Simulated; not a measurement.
# Calculated records

**Random fluorite-type alloy of CaF2 and CdF2 (96 atoms): support functions against a reference**

The cell holds 96 atoms: 20 Ca, 64 F and 12 Cd. Its edges and angles: a = 10.871 Å, b = 10.871 Å, c = 10.871 Å, α = 90.0°, β = 90.0°, γ = 90.0°. It derives from CaF2 (fluorite-type) and CdF2, repeated 2×2×2. fluorite-type CaF2, 2 x 2 x 2 conventional cells, 12 of 32 Ca sites given to Cd at random (x = 0.375), lattice by Vegard's rule (a = 5.436 A); every coordinate displaced by a Gaussian of 0.09 A.

```yaml
method: Kohn-Sham DFT, PBE, PAW (set soft_2), plane waves (and 2 further levels or steps)
program: unnamed code
settings_of_one_run: cutoff 420 eV, 1×1×1 k-mesh, Fermi-Dirac occupations, smearing width 0.05 eV
cost: 6 runs, 2.8 min in all on 8 threads of Arm Neoverse V2, shared host (the runs of this entry)
notes: One k-point samples the zone, so gaps and level spacings can miss the band edges. The geometry was built by rule, was displaced at random and isn’t relaxed at this level: its force components are 0.80 eV/Å r.m.s. The host structure and its lattice constant were typed by rule, without a check against the phase diagram.
free_energy_per_atom: -1950.5600 eV/atom
density: 4.351 g/cm³
pressure: 6.18 GPa
r_m_s_force_component: 0.8004 eV/Å
spacing_of_highest_filled_and_lowest_empty_level: 3.805 eV
wall_time_of_the_3_dft_runs: 2.6 min
```

Against plane waves at 420 eV, the forces differ by 0.6 meV/Å (0.075 %) with support functions medium. At 96 atoms the fastest of the runs at a preset level, support functions low, takes roughly 3.3 times the time of plane waves (whose run also made extra analyses, so the like-for-like ratio is larger), in 11 SCF cycles against 9.

[Logs are printed without paths, hosts, clocks, repeated set-up lines and the standing remarks that a program may print on its own settings, such as how far it seeks lower states.]

[Hosts, paths, dates, database ids (printed as entryN), source tags and the programs' standing remarks are cut or masked in the printed files.]
